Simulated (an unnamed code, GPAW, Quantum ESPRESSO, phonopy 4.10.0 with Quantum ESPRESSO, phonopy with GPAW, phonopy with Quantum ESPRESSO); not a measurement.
**BaY3 (Pm-3m): frozen phonons in the unit cell**

Aim: the zone-centre modes of BaY3 (Pm-3m) from the forces on displaced atoms, in more than one program.

Method: DFT PBEsol, scalar-relativistic, plane waves, PseudoDojo norm-conserving pseudopotentials (first level), in Quantum ESPRESSO 7.5.

The structure was built from a prototype and need not be the compound's stable phase.

**1. The starting structure**

Symmetry: Pm-3m, No. 221, cubic system. The conventional cell has a = 5.378 Å, b = 5.378 Å, c = 5.378 Å, α = 90.00°, β = 90.00°, γ = 90.00°. Nearest to Ba lie 12 Y at 3.80 Å. Nearest to Y lie 4 Ba at 3.80 Å and 8 Y at 3.80 Å. Farther neighbours are not listed.

As a file:

```
CELL_PARAMETERS angstrom
5.37769 0.00000 0.00000
0.00000 5.37769 0.00000
0.00000 0.00000 5.37769
ATOMIC_POSITIONS crystal
Ba 0.00000 0.00000 0.00000
Y 0.00000 0.50000 0.50000
Y 0.50000 0.00000 0.50000
Y 0.50000 0.50000 0.00000
```

**2. A first look**

A cheap run with smearing and empty bands tells whether the crystal has a gap, which sets the smearing width and the k meshes later on.

This step: DFT PBEsol, scalar-relativistic, plane waves, PAW; PAW set soft_1 (unnamed code).

input.yaml reads:

```yaml
crystal:
  lattice:
    - [5.3776857, 0.0, 0.0]
    - [0.0, 5.3776857, 0.0]
    - [0.0, 0.0, 5.3776857]
  atoms:
    - { symbol: Ba, position: [0.0, 0.0, 0.0] }
    - { symbol: "Y", position: [0.0, 0.5, 0.5] }
    - { symbol: "Y", position: [0.5, 0.0, 0.5] }
    - { symbol: "Y", position: [0.5, 0.5, 0.0] }
kpoints:
  mp_grid: { grid: [4, 4, 4] }
hamiltonian:
  xc: pbesol
  pseudopotentials: { kind: paw, paw: { folder: soft_1 }, xc_functional: pbe }
scf:
  occupations: { method: gaussian, width: 0.1 }
output:
  forces: true
  stress: true
  eigenvalues: true
```

On the command line:

```console
dft run input.yaml --threads 4 --pin off --max-ram 9216MiB --backend cpu --events-out ev --progress --plain --runs-dir out
```

Numbers of over 12 decimals in the logs are rounded to 6 here.

What it wrote:

```text
Engine: dft, aarch64-unknown-linux-gnu
Pseudopotentials: kind: paw
Pseudopotential: Ba, paw, valence charge 10, recommended cutoff 420 eV (normal), soft_1/Ba.paw
Pseudopotential: Y, paw, valence charge 11, recommended cutoff 420 eV (normal), soft_1/Y.paw
Functional definition: PBEsol
  exchange = pbesol_x
  correlation = pbesol_c
Crystal: 4 atoms, lattice volume = 155.520 Å³
Basis set: ecut = 420 eV, 2969 PW (Γ), exchange–correlation on 72×72×72 points (8 copies of the dense FFT grid, shifted against one another)
Bands: 26, of which v1, the nominal top of the filled ones, is band 22 counted from 1 (21 counted from 0)
Symmetry: 48 space group operations
Space group: Pm-3m (ITA 221), of the structure as read, at distance tolerance 5.4e-5 Å
k-points: 10 of 64
Non-local potential: Ba, projectors of the file, l = 0: 3, l = 1: 2, l = 2: 2, l = 3: 2
Non-local potential: Y, projectors of the file, l = 0: 3, l = 1: 2, l = 2: 2, l = 3: 1
[...]
E_smearing   = -0.044264  (= −TS)
  E_closure    = 0.000000  (closes the sum)
  Σ components = -17246.973293   (vs F -17246.973293, Δ=0.00e0)
--- Forces (eV/Å), atoms counted from 1 ---
  atom   1  Ba    -0.00000000     0.00000000     0.00000000
  atom   2  Y      0.00000000     0.00000000     0.00000000
  atom   3  Y      0.00000000    -0.00000000    -0.00000000
  atom   4  Y      0.00000000     0.00000000     0.00000000
  max |Σ_I F_I| component: 5.17e-29 eV/Å
--- Stress (GPa, compression-positive) ---
       -2.843192       0.000000       0.000000
        0.000000      -2.843192       0.000000
        0.000000      -0.000000      -2.843192
  P = ⅓ Tr σ = -2.8432 GPa (-28.432 kbar)
--- Band table (eV; the first three rows and the last of 10) ---
  k-point 0: bands = [... 18 lower, 6.6495, 7.0928, 7.5651, 7.5651, 7.5651, 9.8894, 9.8894, 9.8894]
  k-point 1: bands = [... 18 lower, 7.0197, 7.3551, 7.7991, 7.8321, 7.8321, 9.3919, 9.5835, 9.6154]
  k-point 2: bands = [... 18 lower, 7.5777, 7.8714, 8.3330, 8.4268, 8.4268, 8.6334, 8.7611, 8.7611]
  k-point 9: bands = [... 18 lower, 6.3085, 7.3297, 8.3666, 9.3827, 9.3827, 9.3827, 9.4830, 9.4830]
[key lines of the parts left out:]
SCF converged after 7 iterations
Free energy (F): -17246.973293 eV
Fermi energy:    8.204699 eV
```

It took 0.73 s on 4 threads of Arm Neoverse V2, shared host; peak memory 0.43 GiB.

Numbers from this step:

| Property | Result |
| --- | --- |
| pressure | -2.843 GPa |
| volume per atom | 38.88 Å³ |
| gap on the k-mesh | 0 eV |

No gap opens on this mesh, so smearing is kept; the start stands at -2.8 GPa.

**3. Relaxing the cell, Quantum ESPRESSO PBEsol**

A level has its own equilibrium cell, which is sought here; levels that aren't relaxed below take the first one's cell. Plane waves with PseudoDojo NC potentials: the basis doesn't move with the atoms and converges with the cutoff.

This step: DFT PBEsol, scalar-relativistic, plane waves, PseudoDojo norm-conserving pseudopotentials (Quantum ESPRESSO 7.5).

relax.py reads:

```python
import os
import numpy as np
from ase.io import read, write
from ase.calculators.espresso import Espresso, EspressoProfile
from ase.constraints import FixSymmetry
from ase.optimize import BFGS
from ase.filters import FrechetCellFilter

def calculator(label):
    return Espresso(profile=EspressoProfile(command='mpirun -n 4 pw.x -nk 4', pseudo_dir=os.path.abspath('pseudo')), directory=label,
                    pseudopotentials={'Ba': 'Ba.upf', 'Y': 'Y.upf'}, kpts=(8, 8, 8),
                    input_data=dict(ecutwfc=75.0, ecutrho=300.0, occupations='smearing', smearing='fd', degauss=0.00735, conv_thr=1e-10,
                                    mixing_beta=0.7, electron_maxstep=200, tprnfor=True, tstress=True))

atoms = read('POSCAR')
atoms.set_constraint(FixSymmetry(atoms, symprec=1e-3))
atoms.calc = calculator('relax')
opt = BFGS(FrechetCellFilter(atoms), trajectory='relax.traj')
if not opt.run(fmax=0.002, steps=80):
    raise RuntimeError('relaxation not converged')
print('cell', atoms.cell.cellpar().round(4), 'volume per atom', round(atoms.get_volume() / len(atoms), 4))
```

POSCAR reads:

```
Ba Y 
 1.0000000000000000
     5.3776856999999998    0.0000000000000000    0.0000000000000000
     0.0000000000000000    5.3776856999999998    0.0000000000000000
     0.0000000000000000    0.0000000000000000    5.3776856999999998
 Ba  Y  
   1   3
Direct
  0.0000000000000000  0.0000000000000000  0.0000000000000000
  0.0000000000000000  0.4999999999999999  0.4999999999999999
  0.4999999999999999  0.0000000000000000  0.4999999999999999
  0.4999999999999999  0.4999999999999999  0.0000000000000000
```

On the command line:

```console
python relax.py
```

What it wrote:

```text
[clock times left out]
Step          Energy          fmax
BFGS:    0    -4092.672840        0.636852
BFGS:    1    -4092.689677        0.598839
BFGS:    2    -4092.811672        0.043432
BFGS:    3    -4092.812290        0.002694
BFGS:    4    -4092.812290        0.000000
cell [ 5.1884  5.1884  5.1884 90.     90.     90.    ] volume per atom 34.9182
```

The steps of the relaxation:

```
step  energy less that of the first step (eV)  volume (Å³)
   1                                   0.0000       155.52
   2                                  -0.0168       154.46
   3                                  -0.1388       138.72
   4                                  -0.1394       139.73
   5                                  -0.1394       139.67
```

| conventional cell, symmetrised | before | after | change |
| --- | --- | --- | --- |
| a (Å) | 5.378 | 5.188 | -3.5 % |
| b (Å) | 5.378 | 5.188 | -3.5 % |
| c (Å) | 5.378 | 5.188 | -3.5 % |
| volume (Å³/atom) | 38.88 | 34.92 | -10.2 % |

Final coordinates:

```cif
data_structure
_symmetry_space_group_name_H-M 'P 1'
_symmetry_Int_Tables_number 1
_cell_length_a 5.1884
_cell_length_b 5.1884
_cell_length_c 5.1884
_cell_angle_alpha 90.000
_cell_angle_beta 90.000
_cell_angle_gamma 90.000
_cell_volume 139.67
loop_
_atom_site_label
_atom_site_type_symbol
_atom_site_fract_x
_atom_site_fract_y
_atom_site_fract_z
_atom_site_occupancy
Ba1 Ba 0.00000 0.00000 0.00000 1
Y2 Y 0.00000 0.50000 0.50000 1
Y3 Y 0.50000 0.00000 0.50000 1
Y4 Y 0.50000 0.50000 0.00000 1
```

Numbers from this step:

```yaml
volume_per_atom: 34.92 Å³
```

The cutoff is raised for this step, since the stress converges more slowly than the forces and a low one would shrink the cell.

**4. Displaced cells, Quantum ESPRESSO PBEsol (own cell)**

At the zone centre all cells move alike, so single atoms of the unit cell are moved, by 0.02 Å along the few directions that symmetry leaves unlike.

forces.py reads:

```python
import os
import numpy as np
from ase.io import read, write
from ase.calculators.espresso import Espresso, EspressoProfile
from glob import glob

def calculator(label):
    return Espresso(profile=EspressoProfile(command='mpirun -n 4 pw.x -nk 4', pseudo_dir=os.path.abspath('pseudo')), directory=label,
                    pseudopotentials={'Ba': 'Ba.upf', 'Y': 'Y.upf'}, kpts=(8, 8, 8),
                    input_data=dict(ecutwfc=60.0, ecutrho=240.0, occupations='smearing', smearing='fd', degauss=0.00735, conv_thr=1e-10,
                                    mixing_beta=0.7, electron_maxstep=200, tprnfor=True, tstress=False))

forces = []
for name in sorted(glob('POSCAR-*')):
    atoms = read(name, format='vasp')
    atoms.calc = calculator(name.replace('POSCAR', 'disp'))
    forces.append(atoms.get_forces())
    print(name, 'energy', round(atoms.get_potential_energy(), 6), 'eV  largest force', round(float(abs(forces[-1]).max()), 5), 'eV/A', flush=True)
np.save('forces.npy', np.array(forces))
```

POSCAR reads:

```
Ba Y 
 1.0000000000000000
     5.1884465000000004    0.0000000000000000    0.0000000000000000
     0.0000000000000000    5.1884465000000004    0.0000000000000000
     0.0000000000000000    0.0000000000000000    5.1884465000000004
 Ba  Y  
   1   3
Direct
  0.0000000000000000  0.0000000000000000  0.0000000000000000
  0.0000000000000000  0.5000000000000000  0.5000000000000000
  0.5000000000000000  0.0000000000000000  0.5000000000000000
  0.5000000000000000  0.5000000000000000  0.0000000000000000
```

displace.py reads:

```python
import phonopy
from phonopy.interface.calculator import read_crystal_structure, write_supercells_with_displacements

cell, info = read_crystal_structure('POSCAR', interface_mode='vasp')
ph = phonopy.Phonopy(cell, supercell_matrix=[1, 1, 1], primitive_matrix='P')
ph.generate_displacements(distance=0.02)
write_supercells_with_displacements('vasp', ph.supercell, ph.supercells_with_displacements)
ph.save('phonopy_disp.yaml')
print(len(ph.supercells_with_displacements), 'displaced supercells of', len(ph.supercell), 'atoms')
```

On the command line:

```console
python displace.py
python forces.py
```

What it wrote:

```text
POSCAR-001 energy -4092.776435 eV  largest force 0.05361 eV/A
POSCAR-002 energy -4092.776336 eV  largest force 0.04936 eV/A
```

The largest force components lie between 0.049 and 0.054 eV/Å.

**5. Force constants by phonopy, Quantum ESPRESSO PBEsol (own cell)**

Forces over shifts give the constants, symmetry fills in the rest, and the drift of the forces is removed so that the acoustic modes vanish at Γ.

phonons.py reads:

```python
import numpy as np
import phonopy

ph = phonopy.load('phonopy_disp.yaml', produce_fc=False, is_nac=False)
f = np.load('forces.npy')
ph.forces = f - f.mean(axis=1, keepdims=True)
ph.produce_force_constants()
ph.symmetrize_force_constants()
ph.run_qpoints([[0, 0, 0]])
print('THz', np.round(ph.qpoints.frequencies[0], 3))
ph.set_irreps([0, 0, 0], degeneracy_tolerance=0.05)
ph.show_irreps()
```

On the command line:

```console
python phonons.py
```

What it wrote:

```text
THz [-0.     0.     0.     2.542  2.542  2.542  3.504  3.504  3.504  3.618
  3.618  3.618]

-------------------------------
  Irreducible representations
-------------------------------
q-point: [0. 0. 0.]
Point group: m-3m
Point group at q-point: m-3m

Original rotation matrices:

     1         2         3         4         5         6
 --------  --------  --------  --------  --------  --------
  1  0  0  -1  0  0   0 -1  0   0  1  0  -1  0  0   1  0  0
  0  1  0   0 -1  0   1  0  0  -1  0  0   0 -1  0   0  1  0
  0  0  1   0  0 -1   0  0  1   0  0 -1   0  0  1   0  0 -1

     7         8         9        10        11        12
 --------  --------  --------  --------  --------  --------
  0  1  0   0 -1  0   1  0  0  -1  0  0   0 -1  0   0  1  0
 -1  0  0   1  0  0   0 -1  0   0  1  0  -1  0  0   1  0  0
  0  0  1   0  0 -1   0  0 -1   0  0  1   0  0 -1   0  0  1

    13        14        15        16        17        18
 --------  --------  --------  --------  --------  --------
 -1  0  0   1  0  0   0  1  0   0 -1  0   0  0  1   0  0 -1
  0  1  0   0 -1  0   1  0  0  -1  0  0   1  0  0  -1  0  0
  0  0 -1   0  0  1   0  0 -1   0  0  1   0  1  0   0 -1  0

    19        20        21        22        23        24
 --------  --------  --------  --------  --------  --------
  0  0  1   0  0 -1   0  0  1   0  0 -1   0  0  1   0  0 -1
  0 -1  0   0  1  0  -1  0  0   1  0  0   0  1  0   0 -1  0
  1  0  0  -1  0  0   0 -1  0   0  1  0  -1  0  0   1  0  0

    25        26        27        28        29        30
 --------  --------  --------  --------  --------  --------
  0  0 -1   0  0  1   0  0 -1   0  0  1   0  0 -1   0  0  1
  1  0  0  -1  0  0   0 -1  0   0  1  0  -1  0  0   1  0  0
  0 -1  0   0  1  0  -1  0  0   1  0  0   0  1  0   0 -1  0

    31        32        33        34        35        36
 --------  --------  --------  --------  --------  --------
  0  0 -1   0  0  1   0  1  0   0 -1  0   1  0  0  -1  0  0
[...]
37        38        39        40        41        42
 --------  --------  --------  --------  --------  --------
[...]
43        44        45        46        47        48
 --------  --------  --------  --------  --------  --------
[...]
Transformation matrix:

 1.000  0.000  0.000
 0.000  1.000  0.000
 0.000  0.000  1.000

Rotation matrices after transformation matrix:

     E         i        C4        S4       C4^2       sgh
 --------  --------  --------  --------  --------  --------
[...]
C4        S4       C4^2       sgh       C2        sgd
 --------  --------  --------  --------  --------  --------
[...]
C4^2       sgh       C2        sgd       C3        S6
 --------  --------  --------  --------  --------  --------
[...]
C2        sgd       C3        S6        C4        S4
 --------  --------  --------  --------  --------  --------
[...]
C3        S6        C2        sgd       C3        S6
 --------  --------  --------  --------  --------  --------
[...]
C4        S4        C3        S6        C4        S4
 --------  --------  --------  --------  --------  --------
[...]
0  1  0   0 -1  0   0  0  1   0  0 -1   0  0  1   0  0 -1
  1  0  0  -1  0  0   1  0  0  -1  0  0   0 -1  0   0  1  0

    C3        S6        C2        sgd       C3        S6
 --------  --------  --------  --------  --------  --------
  0 -1  0   0  1  0  -1  0  0   1  0  0   0 -1  0   0  1  0
  0  0  1   0  0 -1   0  0  1   0  0 -1   0  0 -1   0  0  1
 -1  0  0   1  0  0   0  1  0   0 -1  0   1  0  0  -1  0  0

    C2        sgd       C3        S6        C4        S4
 --------  --------  --------  --------  --------  --------
 -1  0  0   1  0  0   0  1  0   0 -1  0   1  0  0  -1  0  0
  0  0 -1   0  0  1   0  0 -1   0  0  1   0  0 -1   0  0  1
  0 -1  0   0  1  0  -1  0  0   1  0  0   0  1  0   0 -1  0

Character table:

  1 (  -0.000): T1u
    ( 3,   0.0) ( 3, 180.0) ( 1,   0.0) ( 1, 180.0) ( 1, 180.0) ( 1,   0.0)
    ( 1,   0.0) ( 1, 180.0) ( 1, 180.0) ( 1,   0.0) ( 1, 180.0) ( 1,   0.0)
    ( 1, 180.0) ( 1,   0.0) ( 1, 180.0) ( 1,   0.0) ( 0,   0.0) ( 0,   0.0)
    ( 1, 180.0) ( 1,   0.0) ( 0,   0.0) ( 0,   0.0) ( 1,   0.0) ( 1, 180.0)
    ( 0,   0.0) ( 0,   0.0) ( 1, 180.0) ( 1,   0.0) ( 0,   0.0) ( 0,   0.0)
    ( 1,   0.0) ( 1, 180.0) ( 0,   0.0) ( 0,   0.0) ( 1,   0.0) ( 1, 180.0)
    ( 0,   0.0) ( 0,   0.0) ( 1, 180.0) ( 1,   0.0) ( 0,   0.0) ( 0,   0.0)
    ( 1, 180.0) ( 1,   0.0) ( 0,   0.0) ( 0,   0.0) ( 1,   0.0) ( 1, 180.0)

  4 (   2.542): T1u
    ( 3,   0.0) ( 3, 180.0) ( 1,   0.0) ( 1, 180.0) ( 1, 180.0) ( 1,   0.0)
    ( 1,   0.0) ( 1, 180.0) ( 1, 180.0) ( 1,   0.0) ( 1, 180.0) ( 1,   0.0)
    ( 1, 180.0) ( 1,   0.0) ( 1, 180.0) ( 1,   0.0) ( 0,   0.0) ( 0,   0.0)
    ( 1, 180.0) ( 1,   0.0) ( 0,   0.0) ( 0,   0.0) ( 1,   0.0) ( 1, 180.0)
    ( 0,   0.0) ( 0,   0.0) ( 1, 180.0) ( 1,   0.0) ( 0,   0.0) ( 0,   0.0)
    ( 1,   0.0) ( 1, 180.0) ( 0,   0.0) ( 0,   0.0) ( 1,   0.0) ( 1, 180.0)
    ( 0,   0.0) ( 0,   0.0) ( 1, 180.0) ( 1,   0.0) ( 0,   0.0) ( 0,   0.0)
    ( 1, 180.0) ( 1,   0.0) ( 0,   0.0) ( 0,   0.0) ( 1,   0.0) ( 1, 180.0)

  7 (   3.504): T2u
[...]
10 (   3.618): T1u
    ( 3,   0.0) ( 3, 180.0) ( 1,   0.0) ( 1, 180.0) ( 1, 180.0) ( 1,   0.0)
    ( 1,   0.0) ( 1, 180.0) ( 1, 180.0) ( 1,   0.0) ( 1, 180.0) ( 1,   0.0)
    ( 1, 180.0) ( 1,   0.0) ( 1, 180.0) ( 1,   0.0) ( 0,   0.0) ( 0,   0.0)
    ( 1, 180.0) ( 1,   0.0) ( 0,   0.0) ( 0,   0.0) ( 1,   0.0) ( 1, 180.0)
    ( 0,   0.0) ( 0,   0.0) ( 1, 180.0) ( 1,   0.0) ( 0,   0.0) ( 0,   0.0)
    ( 1,   0.0) ( 1, 180.0) ( 0,   0.0) ( 0,   0.0) ( 1,   0.0) ( 1, 180.0)
    ( 0,   0.0) ( 0,   0.0) ( 1, 180.0) ( 1,   0.0) ( 0,   0.0) ( 0,   0.0)
    ( 1, 180.0) ( 1,   0.0) ( 0,   0.0) ( 0,   0.0) ( 1,   0.0) ( 1, 180.0)
```

Numbers from this step:

```yaml
highest_optical_zone_centre_mode_no_lo_to_term: 120.7 cm⁻¹
lowest_optical_zone_centre_mode: 84.79 cm⁻¹
```

No LO-TO term; unit eigenvectors of the mass-weighted matrix. Modes at Γ, with each element's share of the kinetic energy:

| mode | frequency (cm⁻¹) | symmetry | Ba % | Y % |
| --- | --- | --- | --- | --- |
| 1 | 0.0 | T1u | 34 | 66 |
| 2 | 0.0 | T1u | 34 | 66 |
| 3 | 0.0 | T1u | 34 | 66 |
| 4 | 84.8 | T1u | 58 | 42 |
| 5 | 84.8 | T1u | 58 | 42 |
| 6 | 84.8 | T1u | 58 | 42 |
| 7 | 116.9 | T2u | 0 | 100 |
| 8 | 116.9 | T2u | 0 | 100 |
| 9 | 116.9 | T2u | 0 | 100 |
| 10 | 120.7 | T1u | 8 | 92 |
| 11 | 120.7 | T1u | 8 | 92 |
| 12 | 120.7 | T1u | 8 | 92 |

Displacements in mode 6 (84.8 cm⁻¹), the largest set to 1:
```
Ba1  0.00  1.00  0.37
Y2   0.00 -0.29 -0.11
Y3   0.00 -0.97 -0.11
Y4   0.00 -0.29 -0.36
```

Displacements in mode 10 (120.7 cm⁻¹), the largest set to 1:
```
Ba1  0.00  0.06  0.34
Y2   0.00 -0.14 -0.76
Y3   0.00  0.18 -0.76
Y4   0.00 -0.14  1.00
```

The lowest optical mode at Γ lies at 85 cm⁻¹.

**6. The level's own cell, GPAW LDA**

A level has its own equilibrium cell, which is sought here; levels that aren't relaxed below take the first one's cell. Plane waves don't move with the atoms and converge with the cutoff; the PAW setups add fixed atomic parts.

This step: DFT LDA, scalar-relativistic, plane waves, GPAW PAW setups (GPAW 26.7.0).

relax.py reads:

```python
import os
import numpy as np
from ase.io import read, write
from gpaw import GPAW, PW, FermiDirac
from ase.constraints import FixSymmetry
from ase.optimize import BFGS
from ase.filters import FrechetCellFilter

def calculator(label):
    return GPAW(mode=PW(650), xc='LDA', kpts={'size': (8, 8, 8), 'gamma': True}, occupations=FermiDirac(0.1),
                convergence={'forces': 1e-4, 'density': 1e-7}, maxiter=200, txt=label + '.txt')

atoms = read('POSCAR')
atoms.set_constraint(FixSymmetry(atoms, symprec=1e-3))
atoms.calc = calculator('relax')
opt = BFGS(FrechetCellFilter(atoms), trajectory='relax.traj')
if not opt.run(fmax=0.002, steps=80):
    raise RuntimeError('relaxation not converged')
print('cell', atoms.cell.cellpar().round(4), 'volume per atom', round(atoms.get_volume() / len(atoms), 4))
```

POSCAR is that of step 4.

On the command line:

```console
mpirun -n 4 gpaw python relax.py
```

What it wrote:

```text
[clock times left out]
Step          Energy          fmax
BFGS:    0      -17.151062        0.325446
BFGS:    1      -17.155400        0.303873
BFGS:    2      -17.183812        0.009694
BFGS:    3      -17.183867        0.000269
cell [ 5.1008  5.1008  5.1008 90.     90.     90.    ] volume per atom 33.1792
cell [ 5.1008  5.1008  5.1008 90.     90.     90.    ] volume per atom 33.1792
cell [ 5.1008  5.1008  5.1008 90.     90.     90.    ] volume per atom 33.1792
cell [ 5.1008  5.1008  5.1008 90.     90.     90.    ] volume per atom 33.1792
```

Relaxation path:

| step | energy less that of the first step (eV) | volume (Å³) |
| --- | --- | --- |
| 1 | 0.0000 | 139.67 |
| 2 | -0.0043 | 139.19 |
| 3 | -0.0328 | 132.52 |
| 4 | -0.0328 | 132.72 |

```csv
"conventional cell, symmetrised",before,after,change
a (Å),5.188,5.101,-1.7 %
b (Å),5.188,5.101,-1.7 %
c (Å),5.188,5.101,-1.7 %
volume (Å³/atom),34.92,33.18,-5.0 %
```

Final coordinates:

```
Ba Y
1.0
     5.10085    0.00000    0.00000
     0.00000    5.10085    0.00000
     0.00000    0.00000    5.10085
Ba Y
1 3
Direct
  0.00000 0.00000 0.00000
  0.00000 0.50000 0.50000
  0.50000 0.00000 0.50000
  0.50000 0.50000 0.00000
```

Numbers from this step:

```
volume per atom : 33.18 Å³
```

Its volume is 5.0 % below that of the first level. The cutoff is raised for this step, since the stress converges more slowly than the forces and a low one would shrink the cell.

(Continued in part 2 of 2.)

[Host names and launcher messages were left out of these logs when they were recorded.]

[Logs are printed without paths, hosts, clocks, repeated set-up lines and the standing remarks that a program may print on its own settings, such as how far it seeks lower states.]

[Hosts, paths, dates, database ids (printed as entryN), source tags and the programs' standing remarks are cut or masked in the printed files.]
